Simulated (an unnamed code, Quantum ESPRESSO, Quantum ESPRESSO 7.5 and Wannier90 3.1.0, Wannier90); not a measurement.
## straight C chain, spacing 1.19 Å: Wannier functions and conductance

How many channels does the wire offer, and does a small Wannier basis get them right? The wire: straight C chain, spacing 1.19 Å.

Main program and level: Quantum ESPRESSO 7.5 and Wannier90 3.1.0; plane-wave DFT, PBE, GBRV ultrasoft pseudopotentials (cross-check by the unnamed code with PAW datasets).

**1. The starting structure**

The cell holds 1 atom: 1 C. Its edges and angles: a = 8.000 Å, b = 8.000 Å, c = 1.190 Å, α = 90.0°, β = 90.0°, γ = 90.0°. Vacuum lies along a and b. The structure's axis is c.

**2. Self-consistent run**

Input file scf.in:

```
&control
  prefix = 'scf'
  outdir = './out'
  pseudo_dir = './pseudo'
  calculation = 'scf'
  tprnfor = .true.
/
&system
  ibrav = 0
  nat = 1
  ntyp = 1
  ecutwfc = 34
  ecutrho = 170
  occupations = 'smearing'
  smearing = 'mv'
  degauss = 0.005
/
&electrons
  conv_thr = 1e-07
  mixing_beta = 0.4
  electron_maxstep = 120
  mixing_mode = 'local-TF'
/
ATOMIC_SPECIES
  C   12.0110  c_pbe_v1.2.uspp.F.UPF
CELL_PARAMETERS angstrom
  8.00000000000000 0.00000000000000 0.00000000000000
  0.00000000000000 8.00000000000000 0.00000000000000
  0.00000000000000 0.00000000000000 1.19040000000000
ATOMIC_POSITIONS crystal
  C   0.000000000000 0.000000000000 0.000000000000
K_POINTS automatic
  1 1 60 0 0 0
```

Started as:

```sh
$ OMP_NUM_THREADS=1 mpirun -n 4 pw.x -nk 4 -in scf.in > scf.out
```

The program printed:

```text
Program PWSCF v.7.5 starts
[citation notice left out]

     Parallel version (MPI & OpenMP), running on       4 processor cores
     Number of MPI processes:                 4
     Threads/MPI process:                     1

     MPI processes distributed on     1 nodes
[...]
Current dimensions of program PWSCF are:
     Max number of different atomic species (ntypx) = 10
     Max number of k-points (npk) =  40000
     Max angular momentum in pseudopotentials (lmaxx) =  4
     Message from routine setup:
     using ibrav=0 with symmetry is DISCOURAGED, use correct ibrav instead

     K-points division:     npool     =       4
     Subspace diagonalization in iterative solution of the eigenvalue problem:
     a serial algorithm will be used

     G-vector sticks info
     --------------------
     sticks:   dense  smooth     PW     G-vecs:    dense   smooth      PW
     Sum        3093    2469    949                19341    13741    3313

     Using Slab Decomposition

     bravais-lattice index     =            0
     lattice parameter (alat)  =      15.1178  a.u.
     unit-cell volume          =     514.1259 (a.u.)^3
     number of atoms/cell      =            1
     number of atomic types    =            1
     number of electrons       =         4.00
     number of Kohn-Sham states=            6
     kinetic-energy cutoff     =      34.0000  Ry
     charge density cutoff     =     170.0000  Ry
     scf convergence threshold =      1.0E-07
     mixing beta               =       0.4000
     number of iterations used =            8  local-TF  mixing
     Exchange-correlation= SLA  PW   PBE  PBE
                           (   1   4   3   4   0   0   0)

     celldm(1)=  15.117809  celldm(2)=   0.000000  celldm(3)=   0.000000
     celldm(4)=   0.000000  celldm(5)=   0.000000  celldm(6)=   0.000000

     crystal axes: (cart. coord. in units of alat)
               a(1) = (   1.000000   0.000000   0.000000 )
               a(2) = (   0.000000   1.000000   0.000000 )
               a(3) = (   0.000000   0.000000   0.148800 )

     reciprocal axes: (cart. coord. in units 2 pi/alat)
               b(1) = (  1.000000  0.000000  0.000000 )
               b(2) = (  0.000000  1.000000  0.000000 )
               b(3) = (  0.000000  0.000000  6.720430 )

     PseudoPot. # 1 for C  read from file:
     ./pseudo/c_pbe_v1.2.uspp.F.UPF
     Pseudo is Ultrasoft + core correction, Zval =  4.0
     Generated by new atomic code, or converted to UPF format
     Using radial grid of  721 points,  4 beta functions with:
                l(1) =   0
                l(2) =   0
                l(3) =   1
                l(4) =   1
     Q(r) pseudized with  8 coefficients,  rinner =    1.100   1.100   1.100

     atomic species   valence    mass     pseudopotential
     C                 4.00    12.01100     C ( 1.00)

     16 Sym. Ops., with inversion, found

   Cartesian axes

     site n.     atom                  positions (alat units)
         1        C      tau(   1) = (   0.0000000   0.0000000   0.0000000  )

     number of k points=    31  Marzari-Vanderbilt smearing, width (Ry)=  0.0050
                       cart. coord. in units 2pi/alat
        k(    1) = (   0.0000000   0.0000000   0.0000000), wk =   0.0333333
        k(    2) = (   0.0000000   0.0000000   0.1120072), wk =   0.0666667
        k(    3) = (   0.0000000   0.0000000   0.2240143), wk =   0.0666667
        k(    4) = (   0.0000000   0.0000000   0.3360215), wk =   0.0666667
        k(    5) = (   0.0000000   0.0000000   0.4480287), wk =   0.0666667
        k(    6) = (   0.0000000   0.0000000   0.5600358), wk =   0.0666667
        k(    7) = (   0.0000000   0.0000000   0.6720430), wk =   0.0666667
        k(    8) = (   0.0000000   0.0000000   0.7840502), wk =   0.0666667
        k(    9) = (   0.0000000   0.0000000   0.8960573), wk =   0.0666667
        k(   10) = (   0.0000000   0.0000000   1.0080645), wk =   0.0666667
[...]
k(   31) = (   0.0000000   0.0000000  -3.3602151), wk =   0.0333333

     Dense  grid:    19341 G-vectors     FFT dimensions: (  64,  64,   9)

     Smooth grid:    13741 G-vectors     FFT dimensions: (  60,  60,   9)

     Estimated max dynamical RAM per process >      20.67 MB

     Estimated total dynamical RAM >      68.53 MB

     Initial potential from superposition of free atoms

     starting charge       4.0000, renormalised to       4.0000

     negative rho (up, down):  2.722E-06 0.000E+00
     Starting wfcs are    4 randomized atomic wfcs +    2 random wfcs

     total cpu time spent up to now is        1.0 secs

     per-process dynamical memory:    14.7 Mb

     Self-consistent Calculation

     iteration #  1     ecut=    34.00 Ry     beta= 0.40
     Davidson diagonalization with overlap
     ethr =  1.00E-02,  avg # of iterations =  6.1

     total cpu time spent up to now is        1.2 secs

     total energy              =     -11.44439123 Ry
     estimated scf accuracy    <       0.22507807 Ry

     iteration #  2     ecut=    34.00 Ry     beta= 0.40
[...]
total energy              =     -11.37322305 Ry
     estimated scf accuracy    <       0.12119079 Ry

     iteration #  3     ecut=    34.00 Ry     beta= 0.40
[...]
total energy              =     -11.39243179 Ry
     estimated scf accuracy    <       0.00857992 Ry

     iteration #  4     ecut=    34.00 Ry     beta= 0.40
[...]
total energy              =     -11.38801757 Ry
     estimated scf accuracy    <       0.00879835 Ry

     iteration #  5     ecut=    34.00 Ry     beta= 0.40
[...]
negative rho (up, down):  1.318E-03 0.000E+00

[...]
total energy              =     -11.38964443 Ry
     estimated scf accuracy    <       0.00086049 Ry

     iteration #  6     ecut=    34.00 Ry     beta= 0.40
[...]
negative rho (up, down):  8.668E-04 0.000E+00

[...]
total energy              =     -11.38969174 Ry
     estimated scf accuracy    <       0.00024529 Ry

     iteration #  7     ecut=    34.00 Ry     beta= 0.40
[...]
negative rho (up, down):  3.790E-04 0.000E+00

[...]
total energy              =     -11.38979287 Ry
     estimated scf accuracy    <       0.00008810 Ry

     iteration #  8     ecut=    34.00 Ry     beta= 0.40
[...]
negative rho (up, down):  1.883E-04 0.000E+00

[...]
total energy              =     -11.38980275 Ry
     estimated scf accuracy    <       0.00000157 Ry

     iteration #  9     ecut=    34.00 Ry     beta= 0.40
[...]
negative rho (up, down):  1.178E-04 0.000E+00

[...]
total energy              =     -11.38980301 Ry
     estimated scf accuracy    <       0.00000077 Ry

     iteration # 10     ecut=    34.00 Ry     beta= 0.40
[...]
negative rho (up, down):  1.200E-04 0.000E+00

[...]
End of self-consistent calculation

          k = 0.0000 0.0000 0.0000 (  1673 PWs)   bands (ev):

   -20.6170  -9.8507  -9.8507   0.1805   2.2720   2.5435

          k = 0.0000 0.0000 0.1120 (  1689 PWs)   bands (ev):

   -20.6012  -9.8225  -9.8225   0.2089   2.3015   2.5728

          k = 0.0000 0.0000 0.2240 (  1681 PWs)   bands (ev):

   -20.5536  -9.7378  -9.7378   0.2940   2.3899   2.6608

          k = 0.0000 0.0000 0.3360 (  1669 PWs)   bands (ev):

   -20.4746  -9.5967  -9.5967   0.4359   2.5373   2.8074

          k = 0.0000 0.0000 0.4480 (  1665 PWs)   bands (ev):

   -20.3646  -9.3994  -9.3994   0.6342   2.7440   3.0127

          k = 0.0000 0.0000 0.5600 (  1645 PWs)   bands (ev):

   -20.2243  -9.1457  -9.1457   0.8890   3.0091   3.2766

[...]
the Fermi energy is    -3.5639 ev

!    total energy              =     -11.38980301 Ry
     estimated scf accuracy    <       0.00000002 Ry
     smearing contrib. (-TS)   =      -0.00010939 Ry
     internal energy E=F+TS    =     -11.38969361 Ry

     The total energy is F=E-TS. E is the sum of the following terms:
     one-electron contribution =     -30.01908710 Ry
     hartree contribution      =      15.49332494 Ry
     xc contribution           =      -3.67335692 Ry
     ewald contribution        =       6.80942547 Ry

     convergence has been achieved in  10 iterations

     negative rho (up, down):  1.200E-04 0.000E+00

     Forces acting on atoms (cartesian axes, Ry/au):

     atom    1 type  1   force =     0.00000000    0.00000000    0.00000000

     Total force =     0.000000     Total SCF correction =     0.000000

[...]
=------------------------------------------------------------------------------=
   JOB DONE.
=------------------------------------------------------------------------------=
```

Elapsed: 3.2 s, on 4 MPI ranks of Intel Xeon Platinum 8488C (Sapphire Rapids), shared host; peak memory 0.24 GiB; 12 s of CPU time.

Read from the output:

* free energy: -154.9662 eV
* Fermi energy: -3.564 eV

The run needed 10 iterations to bring the estimated error under 1e-07 Ry.

**3. Full uniform mesh without symmetry**

Wannier90 needs the states on a whole uniform mesh, listed point by point, without symmetry.

Input file nscf.in:

```
&control
  prefix = 'nscf'
  outdir = './out'
  pseudo_dir = './pseudo'
  calculation = 'nscf'
/
&system
  ibrav = 0
  nat = 1
  ntyp = 1
  ecutwfc = 34
  ecutrho = 170
  occupations = 'smearing'
  smearing = 'mv'
  degauss = 0.005
  nosym = .true.
  noinv = .true.
  nbnd = 26
/
&electrons
  conv_thr = 1e-08
  mixing_beta = 0.4
  electron_maxstep = 120
  mixing_mode = 'local-TF'
  diago_full_acc = .true.
/
ATOMIC_SPECIES
  C   12.0110  c_pbe_v1.2.uspp.F.UPF
CELL_PARAMETERS angstrom
  8.00000000000000 0.00000000000000 0.00000000000000
  0.00000000000000 8.00000000000000 0.00000000000000
  0.00000000000000 0.00000000000000 1.19040000000000
ATOMIC_POSITIONS crystal
  C   0.000000000000 0.000000000000 0.000000000000
K_POINTS crystal
30
  0.0000000000 0.0000000000 0.0000000000 0.0333333333
  0.0000000000 0.0000000000 0.0333333333 0.0333333333
  0.0000000000 0.0000000000 0.0666666667 0.0333333333
  0.0000000000 0.0000000000 0.1000000000 0.0333333333
  0.0000000000 0.0000000000 0.1333333333 0.0333333333
  0.0000000000 0.0000000000 0.1666666667 0.0333333333
  0.0000000000 0.0000000000 0.2000000000 0.0333333333
  0.0000000000 0.0000000000 0.2333333333 0.0333333333
  0.0000000000 0.0000000000 0.2666666667 0.0333333333
  0.0000000000 0.0000000000 0.3000000000 0.0333333333
  0.0000000000 0.0000000000 0.3333333333 0.0333333333
  0.0000000000 0.0000000000 0.3666666667 0.0333333333
  0.0000000000 0.0000000000 0.4000000000 0.0333333333
  0.0000000000 0.0000000000 0.4333333333 0.0333333333
  0.0000000000 0.0000000000 0.4666666667 0.0333333333
  0.0000000000 0.0000000000 0.5000000000 0.0333333333
  0.0000000000 0.0000000000 0.5333333333 0.0333333333
  0.0000000000 0.0000000000 0.5666666667 0.0333333333
  0.0000000000 0.0000000000 0.6000000000 0.0333333333
  0.0000000000 0.0000000000 0.6333333333 0.0333333333
  0.0000000000 0.0000000000 0.6666666667 0.0333333333
  0.0000000000 0.0000000000 0.7000000000 0.0333333333
  0.0000000000 0.0000000000 0.7333333333 0.0333333333
  0.0000000000 0.0000000000 0.7666666667 0.0333333333
  0.0000000000 0.0000000000 0.8000000000 0.0333333333
  0.0000000000 0.0000000000 0.8333333333 0.0333333333
  0.0000000000 0.0000000000 0.8666666667 0.0333333333
  0.0000000000 0.0000000000 0.9000000000 0.0333333333
  0.0000000000 0.0000000000 0.9333333333 0.0333333333
  0.0000000000 0.0000000000 0.9666666667 0.0333333333
```

Started as:

```sh
$ cp -r out/scf.save out/nscf.save
$ cp out/scf.xml out/nscf.xml
$ OMP_NUM_THREADS=1 mpirun -n 4 pw.x -nk 1 -in nscf.in > nscf.out
```

The program printed:

```text
[banner, memory and clock lines left out]
Program PWSCF v.7.5 starts
[citation notice left out]

[...]
bravais-lattice index     =            0
     lattice parameter (alat)  =      15.1178  a.u.
     unit-cell volume          =     514.1259 (a.u.)^3
     number of atoms/cell      =            1
     number of atomic types    =            1
     number of electrons       =         4.00
     number of Kohn-Sham states=           26
     kinetic-energy cutoff     =      34.0000  Ry
     charge density cutoff     =     170.0000  Ry
     Exchange-correlation= SLA  PW   PBE  PBE
                           (   1   4   3   4   0   0   0)

[...]
PseudoPot. # 1 for C  read from file:
     ./pseudo/c_pbe_v1.2.uspp.F.UPF
     Pseudo is Ultrasoft + core correction, Zval =  4.0
     Generated by new atomic code, or converted to UPF format
     Using radial grid of  721 points,  4 beta functions with:
                l(1) =   0
                l(2) =   0
                l(3) =   1
                l(4) =   1
     Q(r) pseudized with  8 coefficients,  rinner =    1.100   1.100   1.100

     atomic species   valence    mass     pseudopotential
     C                 4.00    12.01100     C ( 1.00)

     No symmetry found

[...]
number of k points=    30  Marzari-Vanderbilt smearing, width (Ry)=  0.0050
[...]
Dense  grid:    19341 G-vectors     FFT dimensions: (  64,  64,   9)

     Smooth grid:    13741 G-vectors     FFT dimensions: (  60,  60,   9)

     The potential is recalculated from file :
     ./out/nscf.save/charge-density

     negative rho (up, down):  1.200E-04 0.000E+00
     Starting wfcs are    4 randomized atomic wfcs +   22 random wfcs

     Band Structure Calculation
     Davidson diagonalization with overlap

     ethr =  2.50E-10,  avg # of iterations = 29.7

     End of band structure calculation

          k = 0.0000 0.0000 0.0000 (  1673 PWs)   bands (ev):

   -20.6149  -9.8490  -9.8490   0.1801   2.2709   2.5433   2.5433   3.2513
     3.7048   5.0859   5.0859   6.1276   7.2612   9.4461   9.6649   9.6649
    10.3952  11.5677  11.5850  11.5850  11.6486  13.3155  13.3155  15.6090
    16.6864  17.4828

          k = 0.0000 0.0000 0.2240 (  1681 PWs)   bands (ev):

   -20.5515  -9.7362  -9.7362   0.2937   2.3888   2.6607   2.6607   3.3630
     3.8227   5.2033   5.2033   6.2362   7.3791   9.5640   9.7824   9.7824
    10.5095  11.6857  11.7028  11.7028  11.7666  13.4316  13.4316  15.6976
    16.8044  17.6007

[...]
the Fermi energy is    -3.8244 ev
     (compare with:    -3.5639 eV, computed in scf)

[...]
```

The job ended after 5 s (4 MPI ranks; peak memory 0.2 GiB; 19 s of CPU time).

This step gave:

* Fermi energy: -3.824 eV

**4. Neighbour list from wannier90 -pp, with dis_win_max − E_F = 9.0**

A first try, with customary settings: the .win file sets projections and windows, and states in the frozen window are kept exactly.

Input file wan_try.win:

```
num_wann = 4
num_bands = 26
num_iter = 200
num_print_cycles = 20
conv_tol = 1e-8
conv_window = 5
guiding_centres = true
dis_num_iter = 1500
dis_conv_tol = 1e-8
dis_win_min = -14.5639
dis_win_max = 5.4361
dis_froz_max = -2.0639
search_shells = 120
fermi_energy = -3.5639

transport = true
transport_mode = bulk
one_dim_axis = z
dist_cutoff = 17.76
dist_cutoff_mode = one_dim
tran_win_min = -4.0
tran_win_max = 2.0
tran_energy_step = 0.02

bands_plot = true
bands_num_points = 96
begin kpoint_path
G 0.0 0.0 0.0 Z 0.0 0.0 0.5
end kpoint_path

begin projections
C:s;p
end projections

begin unit_cell_cart
ang
  8.0000000000 0.0000000000 0.0000000000
  0.0000000000 8.0000000000 0.0000000000
  0.0000000000 0.0000000000 1.1904000000
end unit_cell_cart

begin atoms_frac
  C  0.0000000000 0.0000000000 0.0000000000
end atoms_frac

mp_grid = 1 1 30
begin kpoints
  0.0 0.0 0.0000000000
  0.0 0.0 0.0333333333
  0.0 0.0 0.0666666667
  0.0 0.0 0.1000000000
  0.0 0.0 0.1333333333
  0.0 0.0 0.1666666667
  0.0 0.0 0.2000000000
  0.0 0.0 0.2333333333
  0.0 0.0 0.2666666667
  0.0 0.0 0.3000000000
  0.0 0.0 0.3333333333
  0.0 0.0 0.3666666667
  0.0 0.0 0.4000000000
  0.0 0.0 0.4333333333
  0.0 0.0 0.4666666667
  0.0 0.0 0.5000000000
  0.0 0.0 0.5333333333
  0.0 0.0 0.5666666667
  0.0 0.0 0.6000000000
  0.0 0.0 0.6333333333
  0.0 0.0 0.6666666667
  0.0 0.0 0.7000000000
  0.0 0.0 0.7333333333
  0.0 0.0 0.7666666667
  0.0 0.0 0.8000000000
  0.0 0.0 0.8333333333
  0.0 0.0 0.8666666667
  0.0 0.0 0.9000000000
  0.0 0.0 0.9333333333
  0.0 0.0 0.9666666667
end kpoints
```

Started as:

```sh
$ OMP_NUM_THREADS=1 wannier90.x -pp wan_try > wan_try.pp.log
```

**5. Overlaps and projections**

The follow-up step for that run.

Input file wan_try.p2w.in:

```
&inputpp
  prefix = 'nscf'
  outdir = './out'
  seedname = 'wan_try'
  write_mmn = .true.
  write_amn = .true.
  write_unk = .false.
/
```

Started as:

```sh
$ OMP_NUM_THREADS=1 mpirun -n 4 pw2wannier90.x -in wan_try.p2w.in > wan_try.p2w.out
```

Wall time 2.6 s (4 MPI ranks); peak memory 0.19 GiB.

(Continued in part 2 of 6.)

[Logs are printed without paths, hosts, clocks, repeated set-up lines and the standing remarks that a program may print on its own settings, such as how far it seeks lower states.]

[Hosts, paths, dates, database ids (printed as entryN), source tags and the programs' standing remarks are cut or masked in the printed files.]

[Maps of the electrostatic potential energy from the unnamed code leave out the sawtooth potential of an applied field or a dipole correction, so their vacuum need not be flat; planar profiles and work functions include it.]
